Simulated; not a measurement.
# CsLiAgBiF6: complex band structure

Aim: relax a made-up compound, CsLiAgBiF6, and see how good a tunnel barrier it would be. It is built by putting Li for part of the Cs in the Cs2AgBiF6 structure of space group Fm-3m, with the volume rescaled by atomic radii. The parent structure comes from the Materials Project.

Method: r2SCAN DFT, plane waves, PAW files, in the first sound run; inputs show where later runs differ.

This is a report of a sequence of runs, with most program output left out.

The structure was built from a prototype and need not be the compound's stable phase.

### Step 1. Starting point

The structure is cubic, space group F-43m (No. 216). The conventional cell has a = 8.669 Å, b = 8.669 Å, c = 8.669 Å, α = 90.00°, β = 90.00°, γ = 90.00°. Li has 12 F at 3.07 Å nearest. Nearest to Cs lie 12 F at 3.07 Å. Ag has 6 F at 2.24 Å nearest. Nearest to Bi lie 6 F at 2.09 Å. Nearest to F lie 1 Bi at 2.09 Å and 1 Ag at 2.24 Å and 2 Cs at 3.07 Å and 2 Li at 3.07 Å. It derives from Cs2AgBiF6. Li for part of the Cs in the Cs2AgBiF6 structure of space group Fm-3m. Farther neighbours and most contacts between anions are not listed.

### Step 2. Cell and atoms at rest

The substituted atoms don't fit the parent's cell, so cell and atoms relax together. A small smearing keeps the run stable in case the gap closes on the way.

input.yaml

```yaml
crystal:
  lattice:
    - [0.0, 4.3344864455, 4.3344864455]
    - [4.3344864455, 0.0, 4.3344864455]
    - [4.3344864455, 4.3344864455, 0.0]
  atoms:
    - { symbol: Li, position: [0.75, 0.75, 0.75] }
    - { symbol: Cs, position: [0.25, 0.25, 0.25] }
    - { symbol: Ag, position: [0.5, 0.5, 0.5] }
    - { symbol: Bi, position: [0.0, 0.0, 0.0] }
    - { symbol: F, position: [0.75872864, 0.24127136, 0.24127136] }
    - { symbol: F, position: [0.24127136, 0.24127136, 0.75872864] }
    - { symbol: F, position: [0.24127136, 0.75872864, 0.75872864] }
    - { symbol: F, position: [0.24127136, 0.75872864, 0.24127136] }
    - { symbol: F, position: [0.75872864, 0.24127136, 0.75872864] }
    - { symbol: F, position: [0.75872864, 0.75872864, 0.24127136] }
kpoints:
  mp_grid: { grid: [4, 4, 4] }
scf:
  occupations: { method: gaussian, width: 0.03 }
hamiltonian:
  xc: r2scan
output:
  forces: true
  stress: true
relax:
  f_tol: 0.02
  max_steps: 60
  cell: {}
```

On the command line:

```bash
$ dft run input.yaml --threads 2 --pin off --max-ram 4096MiB --backend cpu --events-out ev --progress --plain --runs-dir out
```

Wall time 15 s (2 threads of AMD EPYC 9R45, shared host); peak memory 1 GiB.

Relaxation path:

| step | energy less that of the first step (eV) | largest force component (eV/Å) | pressure (GPa) | volume (Å³) |
| --- | --- | --- | --- | --- |
| 1 | 0.0000 | 1.7330 | 17.66 | 162.87 |
| 2 | -1.5662 | 0.2938 | 2.44 | 187.96 |
| 3 | -1.6567 | 0.1055 | 0.74 | 194.90 |
| 4 | -1.6679 | 0.0151 | 0.09 | 198.24 |
| 5 | -1.6679 | 0.0002 | 0.00 | 198.74 |
| 6* | -1.6817 | 0.0009 | 0.01 | 198.74 |

Relaxation steps marked * repeat the geometry before them on a plane-wave basis chosen anew for their cell, so energy and pressure can jump there.

Forces are held to the 24 operations that the run works with; a distortion that breaks them can't arise in this run.

| conventional cell, symmetrised | before | after | change |
| --- | --- | --- | --- |
| a (Å) | 8.669 | 9.264 | +6.9 % |
| b (Å) | 8.669 | 9.264 | +6.9 % |
| c (Å) | 8.669 | 9.264 | +6.9 % |
| volume (Å³/atom) | 16.29 | 19.87 | +22.0 % |

This step gave:

| Item | Value |
| --- | --- |
| free energy | -30769.7071 eV |
| Fermi energy | 6.014 eV |
| pressure | 0.01184 GPa |

The largest force component on a free atom ends at 9.4e-4 eV/Å.

### Step 3. The bulk crystal and its band edges

The energy window and the wavevectors of the next steps follow from the band edges, so these are searched first, off the mesh as well.

input.yaml

```yaml
crystal:
  lattice:
    - [0.0, 4.6318052366, 4.6318052366]
    - [4.6318052366, 0.0, 4.6318052366]
    - [4.6318052366, 4.6318052366, 0.0]
  atoms:
    - { symbol: Li, position: [0.75, 0.75, 0.75] }
    - { symbol: Cs, position: [0.25, 0.25, 0.25] }
    - { symbol: Ag, position: [0.5, 0.5, 0.5] }
    - { symbol: Bi, position: [0.0, 0.0, 0.0] }
    - { symbol: F, position: [0.75769625, 0.24230375, 0.24230375] }
    - { symbol: F, position: [0.24230375, 0.24230375, 0.75769625] }
    - { symbol: F, position: [0.24230375, 0.75769625, 0.75769625] }
    - { symbol: F, position: [0.24230375, 0.75769625, 0.24230375] }
    - { symbol: F, position: [0.75769625, 0.24230375, 0.75769625] }
    - { symbol: F, position: [0.75769625, 0.75769625, 0.24230375] }
kpoints:
  mp_grid: { grid: [6, 6, 6] }
  band_path: { path: [VBM, CBM], npoints: 30 }
scf:
  occupations: { method: fixed }
hamiltonian:
  xc: r2scan
output:
  eigenvalues: true
  write_potential: true
  write_density: true
  volumetric_format: npy
  elf: true
```

Elapsed: 16 s, on 2 threads; peak memory 1.1 GiB; 31 s of CPU time.

Numbers from this step:

| Quantity | Value |
| --- | --- |
| free energy | -30769.7070 eV |
| Fermi energy | 4.676 eV |
| gap on the k-mesh | 2.675 eV |
| gap on path | 2.675 eV, by band count; negative where bands overlap |
| direct gap on path | 3.408 eV |
| edge places on path | 0, 0.5874 1/A along the path |

The electronic bands at the labelled points (eV, zero at the Fermi level (highest filled level under fixed occupations); v1 is the highest filled band, c1 the lowest empty one):

| point | v4 | v3 | v2 | v1 | c1 | c2 | c3 | c4 |
| --- | --- | --- | --- | --- | --- | --- | --- | --- |
| VBM | -1.44 | -1.44 | -0.59 | 0.00 | 3.41 | 4.28 | 4.28 | 4.36 |
| halfway | -1.46 | -1.46 | -0.73 | -0.36 | 3.07 | 3.93 | 4.42 | 5.09 |
| CBM | -1.48 | -1.48 | -0.88 | -0.88 | 2.67 | 4.24 | 4.56 | 4.56 |

Electrostatic potential energy in the ac plane of the conventional cell at fractional y = 0.000, with atoms of Ag and Bi and F within 0.2 Å of it. With pseudopotentials it is smooth inside the atoms' cores, unlike the true potential.

Values in eV, 13 rows by 16 columns, each cell a mean:
```
-51 -22   2 -17 -17   7  -1 -22 -26  -8   7  -9 -22   0 -11 -47
 -6   2   7   9  10  10   8   3   2   7   9  10   9   8   4  -4
-25   4   9   9   9   9   9  -9 -15   7  10   9   9   9   8 -17
-26   4  10   9   9   9   8 -25 -33   2   9   9   9   9   9 -19
  6   8   9  10   9   9   6   0  -3   5   8   9  10  10   9   6
-19  -3   8   0  -9   4  -6 -36 -41 -14   4  -6  -6   8   2 -16
-32 -13   6 -22 -37  -7 -18 -55 -55 -32  -1 -32 -32   3  -5 -29
-11   1   9   5   0   6  -2 -25 -30  -8   6   2   3   9   4  -9
  3   9  10   9   9   9   7  -3  -7   6   8   9   9  10   9   5
-33   2  10   9   9   9   8 -28 -35   1   9   9   9   9   8 -25
-16   6   9   9   9   9   9  -1  -5   8  10   9   9   9   8 -10
-15  -2   7   8   8   9   7  -2  -3   5   9   9   7   8   2 -12
-55 -28   0 -26 -26   5  -3 -27 -30 -11   7 -17 -31  -4 -15 -52
```
Columns run along a (9.3 Å; values clipped at the 3rd and 97th percentile), rows up along c (9.3 Å), edges of the conventional cell, whose origin can differ from the input's. Atoms in or near the plane, at fractional coordinates: Ag at (0.50, 0.00), Ag at (0.00, 0.50), Bi at (0.00, 0.00), Bi at (0.50, 0.50), F at (0.24, 0.00), F at (0.74, 0.50), F at (0.76, 0.00), F at (0.26, 0.50), F at (0.00, 0.24), F at (0.50, 0.74), F at (0.50, 0.26), F at (0.00, 0.76).

ELF in the ac plane of the conventional cell at fractional y = 0.000, with atoms of Ag and Bi and F within 0.2 Å of it. It is the smooth field of the valence electrons, not physical close to the nuclei.

Ten even steps from '0' (0.00) to '9' (0.79), each cell a mean:
```
23427989712689741499994342
45424899511466520389972354
33201465200122110136530123
64200010000233210001100135
99730000004799862000001589
79840000026998984000002798
99830000026988984000001699
76310000003788851000000257
11000122101233210023200011
43101587512444431378730123
76313999833533442699961257
97515988943413243797982369
97414999943422342798971268
65203899723544542489951146
21101365301233320146520012
32100011001356420001000023
98620000015899973000000479
89840000027987984000002699
89840000016999983000002698
88510000002577631000000378
32100232000111100012210123
44313787301234310158751244
34426999612577631399983353
32437979823699751598894341
```
Columns run along a (9.3 Å), rows up along c (9.3 Å), edges of the conventional cell, whose origin can differ from the input's. Atoms in or near the plane, at fractional coordinates: Ag at (0.50, 0.00), Ag at (0.00, 0.50), Bi at (0.00, 0.00), Bi at (0.50, 0.50), F at (0.24, 0.00), F at (0.74, 0.50), F at (0.76, 0.00), F at (0.26, 0.50), F at (0.00, 0.24), F at (0.50, 0.74), F at (0.50, 0.26), F at (0.00, 0.76).

Valence density in the ac plane of the conventional cell at fractional y = 0.000, with atoms of Ag and Bi and F within 0.2 Å of it. It is the smooth field of the valence electrons, not physical close to the nuclei.

Ten even steps from '_' (0 e/Å³) to '@' (18 e/Å³), each cell a mean:
```
--::______::==::______::**%%==______..==--..____..--
....____________________::::..____________________..
____________________________________________________
____________________________________________________
::..____________________....______________________::
**::____________________==++::__________________..==
--..____________________==++::____________________::
________________________....________________________
____________________________________________________
____________________________________________________
==::________....______..::::..______..::..______..--
@@++..____..++++..____..--==::______--**--______::%%
%%==______..==--..____..----::______::==::______::**
::..____________________......____________________::
____________________________________________________
____________________________________________________
..______________________::::..____________________..
++::__________________..==**::____________________==
++::____________________::--..____________________==
..________________________________________________..
____________________________________________________
____________________________________________________
::..______..::..______..--==::________....______..::
==::______--**--______::%%@@++..____..++++..____..--
```
Columns run along a (9.3 Å), rows up along c (9.3 Å), edges of the conventional cell, whose origin can differ from the input's. Atoms in or near the plane, at fractional coordinates: Ag at (0.50, 0.00), Ag at (0.00, 0.50), Bi at (0.00, 0.00), Bi at (0.50, 0.50), F at (0.24, 0.00), F at (0.74, 0.50), F at (0.76, 0.00), F at (0.26, 0.50), F at (0.00, 0.24), F at (0.50, 0.74), F at (0.50, 0.26), F at (0.00, 0.76).

The searched edges give 2.67 eV, as on the mesh.

### Step 4. Decaying states in the gap

This step: r2SCAN DFT, plane waves, PAW files; complex bands by layer matching along the plane's normal.

The same crystal is laid in a cell whose first two vectors span the (001) plane (indices of the standard conventional cell, whose axes can be ordered otherwise than in the bulk input). At fixed energy and wavevector in the plane the solver finds all kz, real and complex. A few wavevectors are listed, (0, 0) and (-0.5, 0) in units of the plane's reciprocal vectors; the slowest state needn't be among them.

input.yaml

```yaml
crystal:
  lattice:
    - [6.550361784, 0.0, 0.0]
    - [0.0, 6.550361784, 0.0]
    - [3.275180892, 3.275180892, 4.631805237]
  atoms:
    - { symbol: Li, position: [0.25, 0.75, 0.5] }
    - { symbol: Cs, position: [0.75, 0.25, 0.5] }
    - { symbol: Ag, position: [0.5, 0.5, 0.0] }
    - { symbol: Bi, position: [0.0, 0.0, 0.0] }
    - { symbol: F, position: [0.75769625, 0.24230375, 0.0] }
    - { symbol: F, position: [0.24230375, 0.24230375, 0.0] }
    - { symbol: F, position: [0.24230375, 0.75769625, 0.0] }
    - { symbol: F, position: [0.75769625, 0.75769625, 0.4846075] }
    - { symbol: F, position: [0.24230375, 0.24230375, 0.5153925] }
    - { symbol: F, position: [0.75769625, 0.75769625, 0.0] }
kpoints:
  mp_grid: { grid: [6, 6, 6] }
scf:
  occupations: { method: fixed }
hamiltonian:
  xc: r2scan
output:
  eigenvalues: true
  transmission:
    leads: [[0, 0]]
    kpoints: [[0.0, 0.0], [-0.5, 0.0]]
    e_range: [-1.0, 3.67]
    de: 0.09
```

Wall time 71 s (2 threads); peak memory 2.2 GiB; 2 min of CPU time.

Numbers from this step:

```
level to which the leads are filled                       : 1.337 eV from the Fermi level
decay constant at the filling level, zone centre          : 0.3389 Å⁻¹
decay constant at the filling level, slowest listed point : 0.3389 Å⁻¹
```

K parallel (0, 0); values up to 1.5 1/Å, a degenerate pair printed once or twice; energies at which all values exceed this have no row. Im kz of the slowest decaying states against energy, zero at the highest filled level on the SCF mesh:

| energy (eV) | decay 1 (Å⁻¹) | decay 2 (Å⁻¹) | decay 3 (Å⁻¹) | decay 4 (Å⁻¹) |
| --- | --- | --- | --- | --- |
| -1.0000 | 0.157 | 0.610 | 0.615 | 0.680 |
| -0.7300 | 0.0436 | 0.634 | 0.675 | 0.687 |
| -0.4600 | 0.159 | 0.649 | 0.667 | 0.735 |
| -0.2800 | 0.225 | 0.655 | 0.658 | 0.758 |
| -0.0100 | 0.285 | 0.641 | 0.661 | 0.786 |
| 0.2600 | 0.166 | 0.330 | 0.618 | 0.664 |
| 0.5300 | 0.228 | 0.368 | 0.588 | 0.663 |
| 0.7100 | 0.259 | 0.395 | 0.560 | 0.661 |
| 0.9800 | 0.297 | 0.473 | 0.656 | 0.842 |
| 1.2500 | 0.329 | 0.463 | 0.649 | 0.849 |
| 1.5200 | 0.359 | 0.449 | 0.639 | 0.848 |
| 1.7900 | 0.390 | 0.427 | 0.626 | 0.835 |
| 1.9700 | 0.407 | 0.413 | 0.616 | 0.826 |
| 2.2400 | 0.366 | 0.456 | 0.598 | 0.811 |
| 2.5100 | 0.301 | 0.517 | 0.577 | 0.795 |
| 2.7800 | 0.177 | 0.550 | 0.605 | 0.777 |
| 2.9600 | 0.153 | 0.529 | 0.679 | 0.765 |
| 3.2300 | 0.213 | 0.490 | 0.745 | 0.800 |
| 3.5000 | 0.0848 | 0.205 | 0.435 | 0.723 |

K parallel (-0.5, 0); values up to 1.5 1/Å, a degenerate pair printed once or twice; energies at which all values exceed this have no row. The Im kz of the slowest decaying states by energy, zero at the highest filled level on the SCF mesh:

| energy (eV) | decay 1 (Å⁻¹) | decay 2 (Å⁻¹) | decay 3 (Å⁻¹) | decay 4 (Å⁻¹) |
| --- | --- | --- | --- | --- |
| -1.00 | 0.0986 | 0.478 | 0.619 | 0.791 |
| -0.73 | 0.638 | 0.670 | 0.796 | 0.966 |
| -0.55 | 0.694 | 0.799 | 0.896 | 0.958 |
| -0.28 | 0.183 | 0.722 | 0.803 | 0.831 |
| -0.10 | 0.238 | 0.735 | 0.805 | 0.815 |
| -0.01 | 0.260 | 0.741 | 0.806 | 0.812 |
| 0.17 | 0.299 | 0.749 | 0.808 | 0.812 |
| 0.35 | 0.333 | 0.754 | 0.811 | 0.814 |
| 0.62 | 0.383 | 0.750 | 0.816 | 0.819 |
| 0.80 | 0.421 | 0.735 | 0.821 | 0.823 |
| 1.07 | 0.511 | 0.660 | 0.829 | 0.833 |
| 1.34 | 0.579 | 0.835 | 0.836 | 0.852 |
| 1.52 | 0.569 | 0.831 | 0.841 | 0.869 |
| 1.79 | 0.441 | 0.655 | 0.827 | 0.851 |
| 1.97 | 0.377 | 0.686 | 0.824 | 0.860 |
| 2.24 | 0.292 | 0.711 | 0.818 | 0.879 |
| 2.42 | 0.227 | 0.725 | 0.812 | 0.900 |
| 2.69 | 0.758 | 0.797 | 0.872 | 0.962 |
| 2.87 | 0.779 | 0.805 | 0.833 | 0.982 |
| 3.14 | 0.137 | 0.722 | 0.764 | 0.917 |
| 3.32 | 0.160 | 0.657 | 0.715 | 0.926 |
| 3.59 | 0.155 | 0.554 | 0.639 | 0.929 |

At the listed wavevectors the last open channel is at -0.01 eV and the next at +2.69 eV on the grid. At +1.34 eV, the grid energy nearest the filling level (the middle of the gap on the SCF mesh), the slowest state at the listed wavevectors decays with κ = 0.339 Å⁻¹, its amplitude falling by e over 3.0 Å. Through 1 nm of this crystal that state's transmission falls by exp(−2 × 0.339 Å⁻¹ × 10 Å) = 0.0011.

### Step 5. Decay over the two-dimensional zone

The listed points could miss the slowest state, so one energy near mid-gap is solved on a mesh of 8×8.

Edit input.yaml of step 4 so:

```diff
@@ -24,6 +24,2 @@
   eigenvalues: true
-  transmission:
-    leads: [[0, 0]]
-    kpoints: [[0.0, 0.0], [-0.5, 0.0]]
-    e_range: [-1.0, 3.67]
-    de: 0.09
+  transmission: { leads: [[0, 0]], kmesh: [8, 8], e_range: [1.34, 1.35], de: 0.05 }
```

Run time: 71 s. Hardware: 2 threads; peak memory 2.4 GiB; 2.3 min of CPU time.

Numbers from this step:

| Quantity | Value |
| --- | --- |
| least decay constant on the mesh | 0.3389 Å⁻¹ |

Slowest decay constant (1/Å; 0 where a channel is open) over k1 and k2. At 1.3400 eV from the Fermi level.

Ten even steps from '0' (0.339) to '9' (0.579):
```
33345433
63222223
94200024
95200025
94200024
63222223
33345433
33699963
```
Columns: k1 (b1) from -0.5 to 0.375; rows upwards: k2 (b2) from -0.5 to 0.375.

The least value on the mesh is 0.339 Å⁻¹ at +1.34 eV. At that energy the listed points give about 0.339 Å⁻¹ by interpolation, so the mesh holds no clearly slower state.

### Step 6. Band edges at another level, cutoff 420 eV

This step: LDA DFT, plane waves, PAW files.

The edges again with LDA, at the same atoms. Against that run the cutoff is 420 eV against 500.

input.yaml

```yaml
crystal:
  lattice:
    - [0.0, 4.6318052366, 4.6318052366]
    - [4.6318052366, 0.0, 4.6318052366]
    - [4.6318052366, 4.6318052366, 0.0]
  atoms:
    - { symbol: Li, position: [0.75, 0.75, 0.75] }
    - { symbol: Cs, position: [0.25, 0.25, 0.25] }
    - { symbol: Ag, position: [0.5, 0.5, 0.5] }
    - { symbol: Bi, position: [0.0, 0.0, 0.0] }
    - { symbol: F, position: [0.75769625, 0.24230375, 0.24230375] }
    - { symbol: F, position: [0.24230375, 0.24230375, 0.75769625] }
    - { symbol: F, position: [0.24230375, 0.75769625, 0.75769625] }
    - { symbol: F, position: [0.24230375, 0.75769625, 0.24230375] }
    - { symbol: F, position: [0.75769625, 0.24230375, 0.75769625] }
    - { symbol: F, position: [0.75769625, 0.75769625, 0.24230375] }
kpoints:
  mp_grid: { grid: [6, 6, 6] }
  band_path: { path: [VBM, CBM], npoints: 30 }
scf:
  occupations: { method: fixed }
hamiltonian:
  xc: lda
output:
  eigenvalues: true
```

Wall time 8.6 s (2 threads); peak memory 0.62 GiB.

This step gave:

| Item | Value |
| --- | --- |
| free energy | -30016.5478 eV |
| Fermi energy | 4.497 eV |
| gap on the k-mesh | 2.045 eV |
| gap on path | 2.045 eV, by band count; negative where bands overlap |
| direct gap on path | 2.832 eV |

Electronic bands along the path, in eV, zero at the Fermi level (highest filled level under fixed occupations); v1 is the highest filled band, c1 the lowest empty one:

| point | v4 | v3 | v2 | v1 | c1 | c2 | c3 | c4 |
| --- | --- | --- | --- | --- | --- | --- | --- | --- |
| VBM | -1.42 | -1.42 | -0.58 | 0.00 | 2.87 | 3.66 | 3.69 | 3.69 |
| halfway | -1.45 | -1.45 | -0.74 | -0.37 | 2.46 | 3.34 | 3.84 | 4.45 |
| CBM | -1.47 | -1.47 | -0.90 | -0.90 | 2.05 | 3.62 | 4.01 | 4.01 |

The searched edges give 2.05 eV, as on the mesh.

Between step 3 and this run (LDA and cutoff 420 eV) the value for the gap on the k-mesh moves from 2.67 eV to 2.05 eV.

(Continued in part 2 of 2.)

[Logs are printed without paths, hosts, clocks, repeated set-up lines and the standing remarks that a program may print on its own settings, such as how far it seeks lower states.]

[Hosts, paths, dates, database ids (printed as entryN), source tags and the programs' standing remarks are cut or masked in the printed files.]
